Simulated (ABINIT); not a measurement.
Entries from a set of simulations; values are calculated unless marked as measured. Some values are withheld and marked by numbers in brackets.

### SrSiS3 (Pm-3m): from the cell to the phonon bands

It takes space group Pm-3m (No. 221, cubic). The conventional cell has a = 4.617 Å, b = 4.617 Å, c = 4.617 Å, α = 90.00°, β = 90.00°, γ = 90.00°. Nearest to Sr lie 12 S at 3.26 Å and 8 Si at 4.00 Å. Si has 6 S at 2.31 Å and 8 Sr at 4.00 Å nearest. Nearest to S lie 2 Si at 2.31 Å and 4 Sr at 3.26 Å. Farther neighbours and most contacts between anions are not listed.

```yaml
method: DFT PBEsol, scalar-relativistic, plane waves, PseudoDojo norm-conserving pseudopotentials
program: ABINIT 10.8.3
settings_of_one_run: cutoff 28 Ha, 4×4×4 k-mesh, nonlocal form spherical harmonics, Gaussian occupations, smearing width 0.01 Ha, tolvrs 1.00e-10, 2×2×2 q-mesh
notes: The structure was built from a prototype and need not be the compound’s stable phase. The program’s warnings: ASR/=0 not allowed with q/=0 => ASR reset to 0 locally 
. The most unstable solved mode lies at q = (0.5, 0.5, 0.5), on the zone boundary, so the distortion that it points to doubles the cell. These are harmonic frequencies at zero temperature: anharmonic shifts and linewidths and thermal expansion are left out. In a metal the frequencies hang on the k mesh and the smearing, most of all near Kohn anomalies.
space_group_after_relaxation: Pm-3m
volume_per_atom: 19.7 Å³
highest_optical_zone_centre_mode_no_lo_to_term: [1]
lowest_optical_zone_centre_mode: -121 cm⁻¹
q_mesh: 2×2×2
lowest_mode_on_the_q_mesh_acoustic_ones_at_the_zone_centre_apart: -166.7 cm⁻¹
imaginary_modes_on_the_q_mesh: yes
```

Q: Give the missing entries.

[1] highest optical zone-centre mode (no LO-TO term) (SrSiS3): 283.0 cm⁻¹. At the PBEsol level the optical modes of SrSiS3 (Pm-3m) at the zone centre run from 121i to 283 cm⁻¹, so the structure is a saddle point, with 3 modes beyond 10i cm⁻¹ there.

Wall times in the study that this comes from, which may hold more runs than are used here (ABINIT, PBEsol, SrSiS3, 5 atoms), on shared hosts:

| run | k-mesh | cutoff | q-mesh | hardware | runs | wall time |
| --- | --- | --- | --- | --- | --- | --- |
| single point | 4×4×4 | 28 Ha | – | 4 MPI ranks of Arm Neoverse V2 | 2 | 9.3 to 17 s each |
| relax cell and atoms | 4×4×4 | 29 Ha | – | 4 MPI ranks of Arm Neoverse V2 | 2 | 19 to 59 s each |
| relax cell and atoms | 6×6×6 | 35 Ha | – | 4 MPI ranks of Arm Neoverse V2 | 1 | 91 s |
| single point | 6×6×6 | 28 Ha | – | 4 MPI ranks of Arm Neoverse V2 | 1 | 26 s |
| zone-centre linear response | 6×6×6 | 28 Ha | – | 4 MPI ranks of Arm Neoverse V2 | 1 | 3.4 min |
| zone-centre analysis | 6×6×6 | 28 Ha | – | 1 thread of Arm Neoverse V2 | 1 | 0.5 s |
| zone-centre linear response | 4×4×4 | 28 Ha | – | 4 MPI ranks of Arm Neoverse V2 | 1 | 1.7 min |
| phonons by linear response | 4×4×4 | 28 Ha | 2×2×2 | 4 MPI ranks of Arm Neoverse V2 | 1 | 19 min |
| phonon dispersion | 4×4×4 | 28 Ha | 2×2×2 | 1 thread of Arm Neoverse V2 | 1 | 0.53 s |
| phonon density of states | 4×4×4 | 28 Ha | 2×2×2 | 1 thread of Arm Neoverse V2 | 1 | 0.79 s |

Each time is that of one step. Some steps read the files of earlier runs, which need not all be listed here.

[Host names and launcher messages were left out of these logs when they were recorded.]

[Logs are printed without paths, hosts, clocks, repeated set-up lines and the standing remarks that a program may print on its own settings, such as how far it seeks lower states.]

[Hosts, paths, dates, database ids (printed as entryN), source tags and the programs' standing remarks are cut or masked in the printed files.]
